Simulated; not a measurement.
# BN (honeycomb monolayer): G0W0 under other settings

A base run on BN (honeycomb monolayer), then changed inputs.

Program: an electronic-structure code. Level of theory: G0W0 on PBE, plane waves, PAW; PAW set soft_1. Results are calculated unless marked as measured.

### Step 1. Set-up

The cell holds 2 atoms: 1 B and 1 N. Its edges and angles: a = 2.511 Å, b = 2.511 Å, c = 23.200 Å, α = 90.0°, β = 90.0°, γ = 120.0°. Vacuum lies along c.

Coordinates:

```
B N
1.0
     2.51136    0.00000    0.00000
    -1.25568    2.17490    0.00000
     0.00000    0.00000   23.20000
B N
1 1
Direct
  0.33333 0.66667 0.50000
  0.66667 0.33333 0.50000
```

The structure was relaxed with PBE. The runs that relaxed it are not among those shown. The Coulomb interaction is cut off across the vacuum.

### Step 2. The base run: 12×12×1 mesh, 154 empty bands, screening to 66 eV, PAW set soft_1 files

Now the one-shot GW correction: screening in the RPA, then the self-energy of the levels asked for. This step takes PAW set soft_1 files.

input.yaml

```yaml
crystal:
  lattice:
    - [2.5113596671, 0.0, 0.0]
    - [-1.2556798335, 2.1749012698, 0.0]
    - [0.0, 0.0, 23.2]
  atoms:
    - { symbol: B, position: [0.3333333333, 0.6666666667, 0.4999996742] }
    - { symbol: "N", position: [0.6666666667, 0.3333333333, 0.5000003258] }
  periodic: [true, true, false]
kpoints:
  mp_grid: { grid: [12, 12, 1] }
hamiltonian:
  xc: pbe
  pseudopotentials: { kind: paw, paw: { folder: soft_1 } }
scf:
  occupations: { method: fixed }
gw:
  n_empty_bands: 154
  ecut_chi: 66.0
  qp_bands: [v2, c2]
  qp_kpoints: band_edges
  screening: { model: contour_deformation }
```

Run with:

```bash
$ dft run input.yaml --threads 3 --pin off --max-ram 92160MiB --backend cuda --events-out ev --progress --plain --runs-dir out --devices 1 --max-vram 13GiB
```

Numbers of over 12 decimals in the logs are rounded to 6 here.

The program printed:

```text
Warning: the atoms were moved onto the symmetric positions of the space group found under crystal.symmetry.tolerance 1.0e-5 (fractional; no operation is sought that the atoms, as they stand in a round, miss by more than twice it, and no atom is moved by as much as it), and the run uses the moved positions. Before a round's move an operation carried an atom to 1.51e-5 Å from where it should land, the largest such dist [...]
GPUs: using 1 of 1 available (devices: 1).
Engine: dft, x86_64-unknown-linux-gnu
Pseudopotentials: kind: paw
Pseudopotential: B, paw, valence charge 3, recommended cutoff 420 eV (normal), soft_1/B.paw
Pseudopotential: N, paw, valence charge 5, recommended cutoff 420 eV (normal), soft_1/N.paw
Functional definition: PBE
  parameter kappa = 0.804
  parameter beta = 0.066725
  exchange = pbe_x(kappa = kappa, mu = beta*pi^2/3)
  correlation = pbe_c(beta = beta)
device memory: the entry about to start is reckoned to put 0.6 GiB on a device that reports 48.0 GiB free (of which the cap on the GPU budget leaves the run 13.0 GiB)
GPU FFT provider: cuFFT
GPU libraries: cuBLAS 13.8.2, cuFFT 12.4.0, cuSOLVER 12.3.4
Crystal: 2 atoms, lattice volume = 126.717 Å³
Basis set: ecut = 420 eV, 2471 PW (Γ)
Bands: 8, of which v1, the nominal top of the filled ones, is band 4 counted from 1 (3 counted from 0)
Symmetry: 12 space group operations
Space group: P-6m2 (ITA 187), of the structure as read, at distance tolerance 5.0e-5 Å
k-points: 19 of 144 (time reversal used)
Non-local potential: B, projectors of the file, l = 0: 2, l = 1: 2, l = 2: 1
Non-local potential: N, projectors of the file, l = 0: 2, l = 1: 2, l = 2: 1
PAW form: soft (Blöchl's): semilocal exchange-correlation on the pseudo side does not see the compensation charge
PAW one-centre angular grid: B, 110 points (default); XC on 64 Gauss nodes
PAW one-centre angular grid: N, 110 points (default); XC on 64 Gauss nodes
Initial density: superposition of atomic densities (neutral atoms: chi_scale 0, normalization atom)
Initial wavefunctions: pseudopotential atomic-orbital guess
GPU buffer pool allocated for 51840 grid points (all kernels)
GPU transforms: local potential and band sums: pruned to the plane-wave sphere, on 18×18×160
Functional: x = pbe(κ = 0.804, μ = 0.219515), c = pbe(β = 0.066725)
SCF iter   1: F=—  HF=-544.276317 eV  |F-HF|=—  |Δ(HF+E_count)|=         —  Δρ=6.28e-2  dr2=5.17e0  ethr=3.10e-3  ⟨swp⟩=6.7  Hψ=1275  notcnv=0  defer=38
preconditioner: auto → none  [insulator: Δε(μ)=6.509 eV  Ē_g=19.159 eV  n_scr=12 (ndim 8)  ℏωp=9.3 eV  f_vac=0.793  ε∞_Penn≈1.2]
SCF iter   2: F=—  HF=-542.622135 eV  |F-HF|=—  |Δ(HF+E_count)|=    1.65e0  Δρ=3.05e-2  dr2=6.59e-1  ethr=3.10e-3  ⟨swp⟩=4.2  Hψ=585  notcnv=0  defer=37
[...]
E_nonlocal   = 43.035337
  E_hartree    = 2808.175055
  E_xc         = -91.794868
  E_vxc        = -113.182590  (∫ρ·V_xc dr)
  E_paw        = -206.973063  (= ΣΔE_a)
  E_vpaw       = -23.716016  (= ΣTr[D̂ρ^β])
  E_aug_tail   = 0.000914  (compensation charges beyond the density's cutoff)
  E_ewald      = 2531.061902
  E_smearing   = -0.000000  (= −TS)
  E_closure    = 0.000000  (closes the sum)
  Σ components = -542.434268   (vs F -542.434268, Δ=0.00e0)
--- Band table (eV; the first three rows and the last of 19) ---
  k-point 0: bands = ["-23.4336", "-11.0217", "-7.1673", "-7.1673", "-1.1230 (-1.1232°)", "-0.2275 (-0.2419°)", "0.4817", "0.7700"]
  k-point 1: bands = ["-23.3009", "-10.8433", "-7.7249", "-7.4233", "-0.8938 (-0.8940°)", "-0.0161 (-0.0298°)", "0.7039", "0.9836"]
  k-point 2: bands = ["-22.9102", "-10.3167", "-9.1297", "-8.0473", "-0.2336 (-0.2338°)", "0.6073 (0.5965°)", "1.3651", "1.6156"]
  k-point 18: bands = ["-19.8025", "-13.6788", "-12.9717", "-5.8180", "-1.1544", "6.5336", "7.4730", "8.7627"]
  ° read free of the cell's end (the report's vacuum.weakly_bound_levels)
--- G₀W₀: contour deformation, 5 samples at zero and on the imaginary axis and 4 off it, 144 q-points, 154 empty bands' worth ---
  eigenvalues of the whole cell's RPA ε∞ on this k-mesh (on a slab, of 1 + 4πα/V) = 1.0827, 1.5223, 1.5223; static W/v taken at q = 0 is 0.804517
  gw.qp_kpoints: band_edges: 15 of 19 stored k-points solved, in 2 passes; an edge of the gap read off the rows below is read off those points alone
    valence top: of the k-points left out ik 10 came nearest to being solved in a further pass, in band 4 (counted from 1, as in the quasiparticle table): it holds the edge there only if its correction is more favourable than any solved in that band by at least 1.881 eV; those differ by 0.437 eV
    conduction bottom: of the k-points left out ik 10 came nearest to being solved in a further pass, in band 5 (counted from 1, as in the quasiparticle table): it holds the edge there only if its correction is more favourable than any solved in that band by at least 1.529 eV; those differ by 1.127 eV
    ik  band        ε_KS         Σx   Σc(E_QP)       V_xc       Z   E_QP_lin       E_QP  E_QP is
     0     3     -7.1673   -23.5711     3.3656   -19.1579  0.8019    -8.2291    -8.2148  root
     0     4     -7.1673   -23.5711     3.3656   -19.1579  0.8019    -8.2291    -8.2148  root
     0     5     -1.1230    -1.4635    -1.7324    -3.8366  0.9041    -0.4788    -0.4823  root
     0     6     -0.2275    -0.5883    -0.8805    -1.7885  0.9407     0.0928     0.0922  root
     1     3     -7.7249   -23.5224     3.4760   -18.9300  0.7968    -8.8590    -8.8413  root
     1     4     -7.4233   -23.4992     3.4114   -19.0162  0.7998    -8.5103    -8.4948  root
     1     5     -0.8938    -1.4521    -1.7280    -3.8241  0.9037    -0.2463    -0.2498  root
     1     6     -0.0161    -0.6225    -0.8984    -1.8531  0.9395     0.3168     0.3161  root
[...]
18     3    -12.9717   -23.9059     5.0629   -17.2967  0.7318   -14.5876   -14.5180  root
    18     4     -5.8180   -20.5681     2.4190   -17.1766  0.7960    -6.8026    -6.7905  root
    18     5     -1.1544    -6.0958    -3.7767   -11.4613  0.8176     0.4698     0.4343  root
    18     6      6.5336    -2.4722    -3.2511    -6.7900  0.9275     7.6496     7.6003  root
[key lines of the parts left out:]
SCF converged after 7 iterations
Free energy (F): -542.434268 eV
Fermi energy:    -5.818036 eV
```

Run time: 21 s. Hardware: 1 × NVIDIA H100 80GB HBM3 (shared by 6 runs) with 3 threads of AMD EPYC 7R13 (Zen 3), shared host; peak memory 1.2 GiB.

Numbers from this step:

```yaml
bands_summed: 158
plane_waves_in_the_screening_matrix: 169
q_points_in_the_mesh: 144
g0w0_gap_on_the_mesh: 6.308 eV
k_of_the_valence_top: 0.3333, 0.3333, 0
k_of_the_conduction_bottom: 0, 0, 0
starting_gap_on_the_mesh: 4.664 eV
z_at_the_valence_top: 0.7960
z_at_the_conduction_bottom: 0.9041
least_direct_g0w0_gap_on_the_computed_points: 7.225 eV
```

The gap on the mesh goes from 4.66 eV to 6.31 eV, a correction of +1.64 eV, though a band edge has moved to another state.

### Step 3. Variant: frequency model

input.yaml, as its differences from that of step 2:

```diff
@@ -21,2 +21,2 @@
   qp_kpoints: band_edges
-  screening: { model: contour_deformation }
+  screening: { model: godby_needs }
```

The program printed:

```text
[...]
GPUs: using 1 of 1 available (devices: 1).
[...]
GPU FFT provider: cuFFT
GPU libraries: cuBLAS 13.8.2, cuFFT 12.4.0, cuSOLVER 12.3.4
Crystal: 2 atoms, lattice volume = 126.717 Å³
Basis set: ecut = 420 eV, 2471 PW (Γ)
Bands: 8, of which v1, the nominal top of the filled ones, is band 4 counted from 1 (3 counted from 0)
Symmetry: 12 space group operations
[...]
k-points: 19 of 144 (time reversal used)
[...]
GPU buffer pool allocated for 51840 grid points (all kernels)
[...]
SCF iter   1: F=—  HF=-544.276317 eV  |F-HF|=—  |Δ(HF+E_count)|=         —  Δρ=6.28e-2  dr2=5.17e0  ethr=3.10e-3  ⟨swp⟩=6.7  Hψ=1275  notcnv=0  defer=38
[...]
SCF iter   7: F=-542.434268 eV  HF=-542.434268 eV  |F-HF|=2.45e-8  |Δ(HF+E_count)|=   8.13e-7  Δρ=8.70e-6  dr2=4.60e-8  ethr=1.25e-9  ⟨swp⟩=10.9  Hψ=1640  notcnv=0
SCF 1 converged in 7 iterations: F = -542.434268 eV  dr2 = 4.60e-8
[...]
NSCF: frozen V_eff on 19 k-points, pencils in batches of 32, up to order 32
[...]
NSCF: frozen V_eff on 19 k-points
G₀W₀ screening: q 1/19
[... further progress lines ...]
SCF converged after 7 iterations
Free energy (F): -542.434268 eV
[...]
Internal energy: -542.434268 eV  (E = F + TS)
E sigma→0 (E₀):  -542.434268 eV
Fermi energy:    -5.818036 eV
[...]
--- Band table (eV; the first three rows and the last of 19) ---
[...]
° read free of the cell's end (the report's vacuum.weakly_bound_levels)
--- G₀W₀: ω_p = 34.4898 eV, 144 q-points, 154 empty bands' worth ---
[...]
GN-PPA: 561780/3425995 pairs with Re ω̃² < 0 across q-mesh
[...]
0     3     -7.1673   -23.5711     3.3686   -19.1579  0.8220    -8.2187    -8.2118  root
     0     4     -7.1673   -23.5711     3.3686   -19.1579  0.8220    -8.2187    -8.2118  root
     0     5     -1.1230    -1.4635    -1.7470    -3.8366  0.9206    -0.4953    -0.4968  root
     0     6     -0.2275    -0.5883    -0.8839    -1.7885  0.9536     0.0891     0.0889  root
     1     3     -7.7249   -23.5224     3.4641   -18.9300  0.8194    -8.8616    -8.8532  root
     1     4     -7.4233   -23.4992     3.4088   -19.0162  0.8209    -8.5048    -8.4974  root
     1     5     -0.8938    -1.4521    -1.7411    -3.8241  0.9206    -0.2613    -0.2628  root
     1     6     -0.0161    -0.6225    -0.9010    -1.8531  0.9527     0.3138     0.3135  root
[...]
18     3    -12.9717   -23.9059     4.8091   -17.2967  0.7868   -14.7965   -14.7719  root
    18     4     -5.8180   -20.5681     2.3908   -17.1766  0.8202    -6.8243    -6.8187  root
    18     5     -1.1544    -6.0958    -3.7373   -11.4613  0.8426     0.4889     0.4737  root
    18     6      6.5336    -2.4722    -3.2450    -6.7900  0.8675     7.6077     7.6064  root
```

Run time: 25 s. Hardware: 1 × NVIDIA H100 80GB HBM3 (shared by 6 runs) with 3 threads; peak memory 1.4 GiB; 52 s of CPU time.

The G0W0 gap on the mesh is 6.322 eV.

Against the base:

| setting | base | variant |
| --- | --- | --- |
| frequency model | contour deformation | plasmon pole |

```
                                    quantity  variant   base
                    starting gap on the mesh    4.664  4.664
                        G0W0 gap on the mesh    6.322  6.308
least direct G0W0 gap on the computed points    7.292  7.225
                        Z at the valence top    0.820  0.796
                  Z at the conduction bottom    0.921  0.904
```

### Step 4. What came out

| Property | Result |
| --- | --- |
| base | 6.31 eV, 21 s |
| frequency model | 6.32 eV, 25 s |

In words: Frequency model: the gap moves by +0.01 eV. All runs here use a coarse mesh and modest cutoffs; they test settings and are not final values. The mesh in the plane is coarse for a sheet; gap and any exciton binding can still move on denser ones.

[Paths, hosts, dates, memory and timing lines, banners, echoed tables and standing remarks are left out of the program output.]

[Logs are printed without paths, hosts, clocks, repeated set-up lines and the standing remarks that a program may print on its own settings, such as how far it seeks lower states.]

[Runs of the session that timed out or met a known fault of the program may be left out.]

[Cells called generated may have been cut or substituted from an entry of the Crystallography Open Database or the Materials Project.]

[Hosts, paths, dates, database ids (printed as entryN), source tags and the programs' standing remarks are cut or masked in the printed files.]
